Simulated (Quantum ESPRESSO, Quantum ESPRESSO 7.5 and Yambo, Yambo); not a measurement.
# Te2W (2H monolayer): bands and cutoff in G0W0 with Yambo

What does each rung of G0W0 on Te2W (2H monolayer) buy?

Calculated with Quantum ESPRESSO 7.5 and Yambo 5.3.0; PBE and many-body steps on it, plane waves.

Report form: the programs' logs are mostly left out.

## Step 1: Set-up

The cell holds 3 atoms: 1 W and 2 Te. Cell: a = 3.563 Å, b = 3.563 Å, c = 17.000 Å, α = 90.0°, β = 90.0°, γ = 120.0°. Vacuum lies along c.

The structure was relaxed with PBE. The runs that relaxed it are not among those shown. Spin-orbit coupling is left out unless a step names it.

## Step 2: Empty states on the mesh, 6×6×1 mesh, 279 bands

This step: Quantum ESPRESSO 7.5; DFT, PBE, plane waves, norm-conserving pseudopotentials.

The sums over transitions need many empty states on a uniform mesh; this step solves for them.

The input, pw.in:

```
&control
  calculation = 'nscf'
  prefix = 'x'
  outdir = 'o'
  pseudo_dir = 'pseudo'
/
&system
  ibrav = 0
  nat = 3
  ntyp = 2
  ecutwfc = 88.0
  nbnd = 279
  force_symmorphic = .true.
/
&electrons
  conv_thr = 1e-9
  electron_maxstep = 80
  diago_full_acc = .true.
  diago_thr_init = 5e-6
/
ATOMIC_SPECIES
  W 183.84 W.upf
  Te 127.6 Te.upf
CELL_PARAMETERS angstrom
  3.5631812421 -0.0000000000 0.0000000000
  -1.7815906210 3.0858054739 0.0000000000
  0.0000000000 0.0000000000 17.0000000000
ATOMIC_POSITIONS crystal
  W 0.3333333333 0.6666666667 0.5000000000
  Te 0.6666666667 0.3333333333 0.6068176499
  Te 0.6666666667 0.3333333333 0.3931823501
K_POINTS automatic
  6 6 1 0 0 0
```

The run is started by

```bash
$ OMP_NUM_THREADS=1 mpirun -n 4 pw.x -nk 4 -in pw.in > pw.out
```

The job ended after 3.4 min (4 MPI ranks of Arm Neoverse V1, shared host; peak memory 2 GiB; 13 min of CPU time).

This step gave:

| Item | Value |
| --- | --- |
| gap | 1.052 eV |
| k of the valence top | 0.3333, 0.3333, 0 |
| k of the conduction bottom | 0.3333, 0.3333, 0 |
| least direct gap | 1.052 eV |
| k points computed | 7 |
| lowest point of the top converged band, above the valence top | 65.4925 eV |

On this mesh the gap is 1.052 eV.

The density comes from a self-consistent run that is not shown.

## Step 3: Conversion and set-up

This step: Yambo 5.3.0; conversion and set-up on PBE, plane waves, norm-conserving pseudopotentials.

The states are converted to the many-body program's format and the q mesh is built.

The run is started by

```bash
$ (cd o/x.save; p2y > p2y.log; mv SAVE ../..); yambo > setup.log
```

## Step 4: 82 bands, 81.6 eV

Now the one-shot GW correction: screening in the RPA, then the self-energy of the levels asked for.

This step: G0W0 on PBE, plane waves, norm-conserving pseudopotentials.

The input, gw1.in:

```
HF_and_locXC
gw0
dyson
ppa
em1d
rim_cut
rim_w
RandQpts= 3000000
RandGvec= 100 RL
CUTGeo= "slab z"
RandGvecW= 9 RL
EXXRLvcs= 88 Ry
VXCRLvcs= 352 Ry
Chimod= "HARTREE"
% BndsRnXp
 1 | 82 |
%
NGsBlkXp= 6 Ry
% LongDrXp
 1 | 1 | 0 |
%
% GbndRnge
 1 | 82 |
%
DysSolver= "n"
ExtendOut
PPAPntXp= 27.21138 eV
% QPkrange
 7 | 7 | 30 | 33 |
 1 | 1 | 30 | 33 |
%
```

The run is started by

```bash
$ OMP_NUM_THREADS=1 mpirun -n 4 yambo -F gw1.in -J gw1 -C gw1 > gw1.log
```

Numbers from this step:

- G0W0 gap on the points computed: 1.764 eV
- starting gap on the mesh: 1.052 eV
- k of the valence top: 0.3333, 0.3333, 0
- k of the conduction bottom: 0.3333, 0.3333, 0
- least direct G0W0 gap on the computed points: 1.764 eV
- Z at the valence top: 0.7290
- Z at the conduction bottom: 0.7247

The gap on the mesh goes from 1.05 eV to 1.76 eV, a correction of +0.71 eV.

## Step 5: 146 bands, 108.8 eV

gw2.in, as its differences from gw1.in of step 4:

```diff
@@ -15,5 +15,5 @@
 % BndsRnXp
- 1 | 82 |
+ 1 | 146 |
 %
-NGsBlkXp= 6 Ry
+NGsBlkXp= 8 Ry
 % LongDrXp
@@ -22,3 +22,3 @@
 % GbndRnge
- 1 | 82 |
+ 1 | 146 |
 %
```

The run is started by

```bash
$ OMP_NUM_THREADS=1 mpirun -n 4 yambo -F gw2.in -J gw2 -C gw2 > gw2.log
```

Numbers from this step:

| Property | Result |
| --- | --- |
| G0W0 gap on the points computed | 1.742 eV |
| starting gap on the mesh | 1.052 eV |
| k of the valence top | 0.3333, 0.3333, 0 |
| k of the conduction bottom | 0.3333, 0.3333, 0 |
| least direct G0W0 gap on the computed points | 1.742 eV |
| Z at the valence top | 0.7327 |
| Z at the conduction bottom | 0.7270 |

Against G0W0 in Yambo (6×6×1 mesh, 82 bands, screening to 81.6 eV, Godby-Needs plasmon pole), the gap moves by −0.023 eV.

## Step 6: 279 bands, 136.1 eV

gw3.in, as its differences from gw2.in of step 5:

```diff
@@ -15,5 +15,5 @@
 % BndsRnXp
- 1 | 146 |
+ 1 | 279 |
 %
-NGsBlkXp= 8 Ry
+NGsBlkXp= 10 Ry
 % LongDrXp
@@ -22,3 +22,3 @@
 % GbndRnge
- 1 | 146 |
+ 1 | 279 |
 %
```

The run is started by

```bash
$ OMP_NUM_THREADS=1 mpirun -n 4 yambo -F gw3.in -J gw3 -C gw3 > gw3.log
```

Numbers from this step:

```
G0W0 gap on the points computed              : 1.714 eV
starting gap on the mesh                     : 1.052 eV
k of the valence top                         : 0.3333, 0.3333, 0
k of the conduction bottom                   : 0.3333, 0.3333, 0
least direct G0W0 gap on the computed points : 1.714 eV
```

Against G0W0 in Yambo (6×6×1 mesh, 146 bands, screening to 108.8 eV, Godby-Needs plasmon pole), the gap moves by −0.027 eV.

## Step 7: The runs together

| run | mesh | bands | screening cutoff (eV) | DFT gap (eV) | gap on the mesh (eV) | direct (eV) |
| --- | --- | --- | --- | --- | --- | --- |
| 82 bands, 81.6 eV | 6×6×1 | 82 | 81.6 | 1.052 | 1.764 | 1.764 |
| 146 bands, 108.8 eV | 6×6×1 | 146 | 108.8 | 1.052 | 1.742 | 1.742 |
| 279 bands, 136.1 eV | 6×6×1 | 279 | 136.1 | 1.052 | 1.714 | 1.714 |

## Step 8: What came out

* 82 bands, 81.6 eV: 1.764 eV
* 146 bands, 108.8 eV: 1.742 eV
* 279 bands, 136.1 eV: 1.714 eV
* known limits: not at the basis limit; no spin-orbit coupling

From the first rung to the last the gap moves by −0.05 eV. The steps are not yet shrinking, so no limit is drawn. In the G0W0 runs levels were corrected at 2 k points alone, so a gap called «on the mesh» is the least over those, and an edge elsewhere would be missed. The many-body steps are scalar-relativistic: spin-orbit coupling is not in them.

[Paths, hosts, dates, memory and timing lines, banners, echoed tables and standing remarks are left out of the program output.]

[Logs are printed without paths, hosts, clocks, repeated set-up lines and the standing remarks that a program may print on its own settings, such as how far it seeks lower states.]

[Runs of the session that timed out or met a known fault of the program may be left out.]

[Hosts, paths, dates, database ids (printed as entryN), source tags and the programs' standing remarks are cut or masked in the printed files.]
